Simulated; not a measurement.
**GaP (zincblende (110) film, 3 layers): the gap up the ladder of methods**

Aim: the gap of GaP (zincblende (110) film, 3 layers) at several levels of theory on one structure, with the time that each takes.

Method: density functionals, hybrids and G0W0, plane waves, PAW.

## Step 1: The structure

The cell holds 6 atoms: 3 Ga and 3 P. Its edges and angles: a = 3.854 Å, b = 5.450 Å, c = 31.600 Å, α = 90.0°, β = 90.0°, γ = 90.0°. It derives from GaP. Vacuum lies along c.

The structure was relaxed with LDA (ions only). The runs that relaxed it are not among those shown. The default PAW set here is soft_2. Its files were made with PBE. The Coulomb interaction is cut off across the vacuum.

## Step 2: LDA on the 6×4×1 mesh

Levels along a band path, at the cheap level, show where the edges lie and whether the meshes to come will hold them.

This step: DFT, LDA, plane waves, PAW.

File input.yaml:

```yaml
crystal:
  lattice:
    - [3.8540855109, 0.0, 0.0]
    - [0.0, 5.4505, 0.0]
    - [0.0, 0.0, 31.6]
  atoms:
    - { symbol: Ga, position: [0.0, 0.0376950748, 0.4510098201] }
    - { symbol: P, position: [0.5, 0.2501788372, 0.433708697] }
    - { symbol: Ga, position: [0.5, 0.4601960473, 0.5] }
    - { symbol: P, position: [0.0, 0.7140561288, 0.5] }
    - { symbol: Ga, position: [0.0, 0.0376950748, 0.5489901799] }
    - { symbol: P, position: [0.5, 0.2501788372, 0.566291303] }
  periodic: [true, true, false]
kpoints:
  mp_grid: { grid: [6, 4, 1] }
  band_path:
    path: [[0, 0, 0], [0.5, 0, 0], [0.5, 0.5, 0], [0, 0.5, 0], [0, 0, 0]]
    npoints: 6
hamiltonian:
  xc: lda
scf:
  occupations: { method: fermi_dirac, width: 0.02 }
  n_extra_bands: 6
output:
  eigenvalues: true
  write_density: true
  write_potential: true
  elf: true
  volumetric_format: npy
```

Launch:

```sh
$ dft run input.yaml --threads 3 --pin off --max-ram 64512MiB --backend cuda --events-out ev --progress --plain --runs-dir out --devices 1 --max-vram 24GiB  # rebuilt from the run's record
```

Numbers of over 12 decimals in the logs are rounded to 6 here.

What it wrote:

```text
scf.n_extra_bands = 6 over 27 filled bands (N_el = 54.0): the run solves 33 bands
GPUs: using 1 of 1 available (devices: 1).
Engine: dft, x86_64-unknown-linux-gnu
Pseudopotentials: kind: paw
Pseudopotential: Ga, paw, valence charge 13, recommended cutoff 420 eV (normal), Ga.paw
Pseudopotential: P, paw, valence charge 5, recommended cutoff 420 eV (normal), P.paw
Functional definition: SPW92
  exchange = slater_x
  correlation = pw_c
device memory: the entry about to start is reckoned to put 6.5 GiB on a device that reports 52.5 GiB free (of which the cap on the GPU budget leaves the run 24.0 GiB)
GPU FFT provider: cuFFT
GPU libraries: cuBLAS 13.8.2, cuFFT 12.4.0, cuSOLVER 12.3.4
Crystal: 6 atoms, lattice volume = 663.812 Å³
Basis set: ecut = 420 eV, 12991 PW (Γ)
Bands: 33, of which v1, the nominal top of the filled ones, is band 27 counted from 1 (26 counted from 0)
Symmetry: 4 space group operations
Space group: Pmm2 (ITA 25), of the structure as read, at distance tolerance 8.7e-5 Å
k-points: 12 of 24 (time reversal used)
Non-local potential: Ga, projectors of the file, l = 0: 2, l = 1: 2, l = 2: 3, l = 3: 1
Non-local potential: P, projectors of the file, l = 0: 2, l = 1: 2, l = 2: 2
PAW form: soft (Blöchl's): semilocal exchange-correlation on the pseudo side does not see the compensation charge
PAW frozen core: Ga, regenerated for the run's functional, and the local potential with it (the file was generated under x = pbe(κ = 0.804, μ = 0.219515), c = pbe(β = 0.066725))
PAW frozen core: P, regenerated for the run's functional, and the local potential with it (the file was generated under x = pbe(κ = 0.804, μ = 0.219515), c = pbe(β = 0.066725))
PAW one-centre angular grid: Ga, 590 points (default); XC on 64 Gauss nodes
PAW one-centre angular grid: P, 110 points (default); XC on 64 Gauss nodes
Initial density: superposition of atomic densities (neutral atoms: chi_scale 0, normalization atom), corrected by the library's trained network
Initial wavefunctions: pseudopotential atomic-orbital guess
GPU buffer pool allocated for 233280 grid points (all kernels)
GPU transforms: local potential and band sums: pruned to the plane-wave sphere, on 25×40×216
Functional: x = slater, c = lda
SCF iter   1: F=—  HF=-13298.524043 eV  |F-HF|=—  |Δ(HF+E_count)|=         —  Δρ=2.43e-3  dr2=3.35e-2  ethr=1.77e-3  ⟨swp⟩=12.5  Hψ=2677  notcnv=0
preconditioner: auto → Resta (q_TF=auto, 1.796 Å⁻¹)  ε∞=1.6  [insulator: Δε(μ)=0.260 eV  Ē_g=13.354 eV  σ=0.020 eV  W_gap=1.00  n_scr=58 (ndim 8)  ℏωp=10.6 eV  f_vac=0.760  D(μ)=0.01/eV (n_scr^D=0)  ε∞_Penn≈1.6  vacuum switching on, ρ_ref=1.3e-2 e/Å³]
SCF iter   2: F=—  HF=-13298.514506 eV  |F-HF|=—  |Δ(HF+E_count)|=   9.54e-3  Δρ=1.35e-3  dr2=7.50e-3  ethr=6.21e-5  ⟨swp⟩=4.2  Hψ=937  notcnv=0  defer=17
SCF iter   3: F=—  HF=-13298.513894 eV  |F-HF|=—  |Δ(HF+E_count)|=   6.12e-4  Δρ=4.62e-4  dr2=2.29e-3  ethr=1.39e-5  ⟨swp⟩=3.2  Hψ=901  notcnv=0  defer=17
SCF iter   4: F=—  HF=-13298.513613 eV  |F-HF|=—  |Δ(HF+E_count)|=   2.81e-4  Δρ=1.09e-4  dr2=1.19e-4  ethr=4.24e-6  ⟨swp⟩=2.9  Hψ=761  notcnv=0  defer=17
SCF iter   5: F=—  HF=-13298.513549 eV  |F-HF|=—  |Δ(HF+E_count)|=   6.32e-5  Δρ=3.61e-5  dr2=2.68e-5  ethr=2.21e-7  ⟨swp⟩=2.7  Hψ=648  notcnv=0  defer=17
SCF iter   6: F=—  HF=-13298.513714 eV  |F-HF|=—  |Δ(HF+E_count)|=   1.65e-4  Δρ=1.32e-5  dr2=1.16e-6  ethr=4.96e-8  ⟨swp⟩=3.0  Hψ=766  notcnv=0  defer=17
SCF iter   7: F=—  HF=-13298.513715 eV  |F-HF|=—  |Δ(HF+E_count)|=   4.05e-7  Δρ=3.83e-6  dr2=1.05e-7  ethr=2.14e-9  ⟨swp⟩=2.6  Hψ=715  notcnv=0  defer=17
SCF iter   8: F=-13298.513715 eV  HF=-13298.513715 eV  |F-HF|=4.98e-10  |Δ(HF+E_count)|=   4.11e-8  Δρ=1.20e-6  dr2=7.32e-9  ethr=1.85e-10  ⟨swp⟩=11.8  Hψ=1437  notcnv=0
SCF 1 converged in 8 iterations: F = -13298.513715 eV  dr2 = 7.32e-9
[...]
device memory: the entry about to start is reckoned to put 4.8 GiB on a device that reports 57.9 GiB free (of which the cap on the GPU budget leaves the run 24.0 GiB)
NSCF: frozen V_eff on 25 k-points, pencils in batches of 32, up to order 148
WARN: The output density's exchange-correlation potential varies sharply where the density is thin. Do not read a vacuum level from v_tot or v_xc, or from such a field of the output density. On a cell that repeats whose density bears no net charge and no dipole along the vacuum's axis use v_es (v_loc + v_h of the components); under efield.dipole_correction with no amplitude use v_es + v_field, which holds any externa [...]
SCF converged after 8 iterations
Free energy (F): -13298.513715 eV
Harris-Foulkes:  -13298.513715 eV  (|F-HF|=4.98e-10)
Internal energy: -13298.513695 eV  (E = F + TS)
E sigma→0 (E₀):  -13298.513705 eV
Entropy (-TS):   -0.000020 eV (-0.003 meV/atom)
Fermi energy:    -5.491977 eV
--- Per-component energies (eV) ---
  E_band       = -850.677012
  E_kinetic    = 554.531298
  E_local      = -84786.581554  (includes V_loc(G=0)·N_el)
  E_nonlocal   = 1384.310775
  E_hartree    = 41806.681098
  E_xc         = -386.878665
  E_vxc        = -354.261604  (∫ρ·V_xc dr)
  E_paw        = -7356.004279  (= ΣΔE_a)
  E_vpaw       = -1262.044775  (= ΣTr[D̂ρ^β])
  E_aug_tail   = -0.000356  (compensation charges beyond the density's cutoff)
  E_ewald      = 35479.890495
  E_core_change = 5.537494  (= ΣΔE_core)
  E_smearing   = -0.000020  (= −TS)
  E_closure    = 0.000000  (closes the sum)
  Σ components = -13298.513715   (vs F -13298.513715, Δ=0.00e0)
--- Band table (eV; the first three rows and the last of 12) ---
[... rows of the band table ...]
```

It took 4.7 s on 1 × NVIDIA H100 80GB HBM3 (shared by 3 runs) with 3 threads of AMD EPYC 7R13 (Zen 3), shared host; peak memory 1.2 GiB.

Reading the cycles: dr2 is the Hartree energy of the density residual (eV), the measure of convergence; HF is the Harris–Foulkes estimate of the energy, which meets the free energy F at convergence.

Numbers from this step:

| Property | Result |
| --- | --- |
| filled bands | 27 |
| gap | 0.2889 eV |
| valence top at | Γ |
| conduction bottom at | X |
| least direct gap | 0.6325 eV |
| cell height | 31.60 Å |
| thickness between outer atoms | 4.190 Å |
| ionisation potential (top face) | 5.636 eV |
| electron affinity (top face) | 5.348 eV |

The gap is indirect, with the least direct gap 0.34 eV higher.

## Step 3: LDA+SOC on the 6×4×1 mesh

Spin-orbit coupling can split or shift the edges; a non-collinear run measures by how much.

This step: DFT, LDA with spin-orbit coupling, plane waves, PAW.

input.yaml, the sections that differ from step 2:

```yaml
kpoints:
  mp_grid: { grid: [6, 4, 1] }
  band_path:
    path: [[0.0, 0.0, 0.0], [0.5, 0.0, 0.0], [0.5, 0.5, 0.0], [0.0, 0.5, 0.0]]
    npoints: 1
scf:
  occupations: { method: fermi_dirac, width: 0.02 }
  n_extra_bands: 12
magnetization:
  noncollinear: true
  spin_orbit: true
output:
  eigenvalues: true
# crystal, hamiltonian: as in step 2
```

What it wrote:

```text
[...]
GPUs: using 1 of 1 available (devices: 1).
[...]
non-collinear run that drives no moment, with spin-orbit: no starting moment large enough to seed its density (crystal.atoms[].spin), no starting occupations that ask for one, no magnetisation constraint and no magnetic field, so the semilocal B_xc is pinned to zero
[...]
GPU FFT provider: cuFFT
GPU libraries: cuBLAS 13.8.2, cuFFT 12.4.0, cuSOLVER 12.3.4
Crystal: 6 atoms, lattice volume = 663.812 Å³
Basis set: ecut = 420 eV, 12991 PW (Γ)
Bands: 66, of which v1, the nominal top of the filled ones, is band 54 counted from 1 (53 counted from 0)
Symmetry: 4 space group operations + 4 with time reversal
[...]
k-points: 12 of 24 (time reversal used)
Projection manifold: j_resolved (fully-relativistic pseudo-atomic orbitals)
[...]
GPU buffer pool allocated for 233280 grid points (all kernels)
[...]
concurrent solve slots: 2 of 3 are kept, ahead of what memory takes: no pass of the eigensolver takes more rounds on 2
[...]
NSCF: frozen V_eff on 4 k-points
SCF converged after 9 iterations
Magnetization: |M| = 0.0000 μB,  M = (+0.0000, +0.0000, +0.0000) μB
Absolute magnetization: 0.0000 μB (∫|m|)
  site 0: m = (+0.0000, +0.0000, +0.0000) μB, |m| = 0.0000 μB  (R = 0.95 Å)
  site 1: m = (+0.0000, +0.0000, +0.0000) μB, |m| = 0.0000 μB  (R = 0.95 Å)
  site 2: m = (+0.0000, +0.0000, +0.0000) μB, |m| = 0.0000 μB  (R = 0.98 Å)
  site 3: m = (+0.0000, +0.0000, +0.0000) μB, |m| = 0.0000 μB  (R = 0.97 Å)
  site 4: m = (+0.0000, +0.0000, +0.0000) μB, |m| = 0.0000 μB  (R = 0.95 Å)
  site 5: m = (+0.0000, +0.0000, +0.0000) μB, |m| = 0.0000 μB  (R = 0.95 Å)
Free energy (F): -13298.743868 eV
[...]
Internal energy: -13298.743849 eV  (E = F + TS)
E sigma→0 (E₀):  -13298.743858 eV
Entropy (-TS):   -0.000020 eV (-0.003 meV/atom)
Fermi energy:    -5.492109 eV
[...]
--- Band table (eV; the first three rows and the last of 12) ---
[... rows of the band table ...]
```

Wall time 4.4 s (1 × NVIDIA H100 80GB HBM3 (shared by 3 runs) with 3 threads); peak memory 1.2 GiB.

This step gave:

```
gap                             : 0.2895 eV
valence top at                  : Γ
conduction bottom at            : X
least direct gap                : 0.6333 eV
cell height                     : 31.60 Å
thickness between outer atoms   : 4.190 Å
ionisation potential (top face) : 5.637 eV
electron affinity (top face)    : 5.347 eV
```

The gap is that of LDA.

## Step 4: HSE06 on the 6×4×1 mesh

The screened hybrid is the usual rung above semilocal functionals: a quarter of exact exchange, cut off beyond a few ångström.

This step: DFT, HSE06, plane waves, PAW.

input.yaml, as its differences from that of step 3:

```diff
@@ -19,9 +19,6 @@
 hamiltonian:
-  xc: lda
+  xc: hse06
 scf:
-  occupations: { method: fermi_dirac, width: 0.02 }
-  n_extra_bands: 12
-magnetization:
-  noncollinear: true
-  spin_orbit: true
+  occupations: { method: fixed }
+  n_extra_bands: 6
 output:
```

What it wrote:

```text
[...]
GPUs: using 1 of 1 available (devices: 1).
[...]
davidson cushion auto → on  (no smearing: the cushion is to keep the highest requested band from converging to the state above it; pin scf.eigensolver.cushion to override)
[...]
GPU FFT provider: cuFFT
GPU libraries: cuBLAS 13.8.2, cuFFT 12.4.0, cuSOLVER 12.3.4
Crystal: 6 atoms, lattice volume = 663.812 Å³
Basis set: ecut = 420 eV, 12991 PW (Γ)
[...]
Free energy (F): -13619.412648 eV
Frozen-core exchange: fock
[...]
Internal energy: -13619.412648 eV  (E = F + TS)
E sigma→0 (E₀):  -13619.412648 eV
Fermi energy:    -5.896262 eV
[...]
--- Band table (eV; the first three rows and the last of 12) ---
[... rows of the band table ...]
  the weakly bound empty levels are not read free of the cell's end (exact_exchange)
```

Elapsed: 28 s, on 1 × NVIDIA H100 80GB HBM3 (shared by 3 runs) with 3 threads; peak memory 1.9 GiB.

This step gave:

```
gap                             : 0.9747 eV
valence top at                  : Γ
conduction bottom at            : X
least direct gap                : 1.387 eV
ionisation potential (top face) : 5.896 eV
electron affinity (top face)    : 4.921 eV
```

The gap stands +0.69 eV against LDA.

## Step 5: G0W0@LDA, 6×4×1 mesh, 700 empty bands, screening to 60 eV

Now the one-shot GW correction: screening in the RPA, then the self-energy of the levels asked for.

This step: G0W0 on LDA, plane waves, PAW.

input.yaml, as its differences from that of step 4:

```diff
@@ -15,11 +15,12 @@
   mp_grid: { grid: [6, 4, 1] }
-  band_path:
-    path: [[0.0, 0.0, 0.0], [0.5, 0.0, 0.0], [0.5, 0.5, 0.0], [0.0, 0.5, 0.0]]
-    npoints: 1
 hamiltonian:
-  xc: hse06
+  xc: lda
 scf:
   occupations: { method: fixed }
-  n_extra_bands: 6
-output:
-  eigenvalues: true
+  convergence: { dr2_threshold: 1.0e-10 }
+gw:
+  n_empty_bands: 700
+  ecut_chi: 60.0
+  qp_bands: [v2, c2]
+  qp_kpoints: band_edges
+  screening: { model: contour_deformation }
```

What it wrote:

```text
GPUs: using 1 of 1 available (devices: 1).
[...]
GPU FFT provider: cuFFT
GPU libraries: cuBLAS 13.8.2, cuFFT 12.4.0, cuSOLVER 12.3.4
Crystal: 6 atoms, lattice volume = 663.812 Å³
Basis set: ecut = 420 eV, 12991 PW (Γ)
Bands: 33, of which v1, the nominal top of the filled ones, is band 27 counted from 1 (26 counted from 0)
[... 1 set-up line as in the run before ...]
[...]
k-points: 12 of 24 (time reversal used)
[...]
1    29     -3.3472    -9.0550    -3.5483   -13.3967  0.7262    -2.5289    -2.5539  root
[...]
11    26     -6.1687   -15.3573     1.4509   -13.5554  0.7077    -6.5247    -6.5196  root
    11    27     -5.9271   -15.2425     1.6722   -13.1657  0.6979    -6.3377    -6.3317  root
    11    28     -4.5662    -7.5205    -3.3419   -11.5370  0.7327    -3.8718    -3.8915  root
    11    29     -2.6776    -8.1146    -3.9496   -12.8172  0.7233    -1.9061    -1.9247  root
[key lines of the parts left out:]
SCF converged after 10 iterations
Free energy (F): -13298.513712 eV
Fermi energy:    -5.636430 eV
```

The job ended after 59 s (1 × NVIDIA H100 80GB HBM3 (shared by 3 runs) with 3 threads; peak memory 4.4 GiB; 1.7 min of CPU time).

This step gave:

```
bands summed                                 : 727
plane waves in the screening matrix          : 717
G0W0 gap on the mesh                         : 1.138 eV
k of the valence top                         : 0, 0, 0
k of the conduction bottom                   : -0.5, 0, 0
starting gap on the mesh                     : 0.2888 eV
least direct G0W0 gap on the computed points : 1.614 eV
```

The gap on the mesh goes from 0.29 eV to 1.14 eV, a correction of +0.85 eV. Between the two edge states, bare exchange in place of the xc potential would open the gap by 5.22 eV, and correlation takes back 4.37 eV.

## Step 6: Gap and cost by level

Times are wall times on 1 × NVIDIA H100 80GB HBM3 (shared by 3 runs) with 3 threads of AMD EPYC 7R13 (Zen 3), shared host, good to a factor of about two. G0W0 rows are gaps on the mesh, lowered by the amount that the mesh misses the start's edges, a rough step that assumes the same correction there, and left as they are where G0W0 moved an edge. Each GW time includes its own self-consistent start, and the row with a band path holds that path's cost.

```
   level   mesh  empty bands, cutoff  gap (eV)  least direct gap (eV)   time
     LDA  6×4×1                    -      0.29                   0.63  4.7 s
 LDA+SOC  6×4×1                    -      0.29                   0.63  4.4 s
   HSE06  6×4×1                    -      0.97                   1.39   28 s
G0W0@LDA  6×4×1           700, 60 eV      1.14                      -   59 s
```

## Step 7: Outcome

* LDA: 0.29 eV
* LDA+SOC: 0.29 eV
* HSE06: 0.97 eV
* G0W0@LDA: 1.14 eV (727 bands)
* how G0W0 is read: gap on the mesh, lowered by the amount that the mesh misses the start's edges, a rough step that assumes the same correction there
* known limits: not at the basis limit; coarse mesh for a sheet; no spin-orbit coupling

**Reading.** The lowest rung within 0.25 eV of G0W0@LDA is HSE06 (0.97 eV). Of the functionals, HSE06 lies nearest G0W0@LDA (−0.16 eV), at 0.47 times its time. Spin-orbit coupling changes the LDA gap by +0.001 eV; only rows marked SOC hold it. Bands and cutoff are finite, so the gap is not at the basis limit. The miss can reach some tenths of an eV and take either sign; the mesh is an error of its own. In a film the band edges may be surface states, so its gap need not approach the bulk's. At these cutoffs the gaps of films stand short of the band limit, often by tenths of an eV, while the trend with thickness is less touched. The mesh in the plane is coarse for a sheet; gap and any exciton binding can still move on denser ones.

[Paths, hosts, dates, memory and timing lines, banners, echoed tables and standing remarks are left out of the program output.]

[Logs are printed without paths, hosts, clocks, repeated set-up lines and the standing remarks that a program may print on its own settings, such as how far it seeks lower states.]

[Runs of the session that timed out or met a known fault of the program may be left out.]

[Cells called generated may have been cut or substituted from an entry of the Crystallography Open Database or the Materials Project.]

[Hosts, paths, dates, database ids (printed as entryN), source tags and the programs' standing remarks are cut or masked in the printed files.]
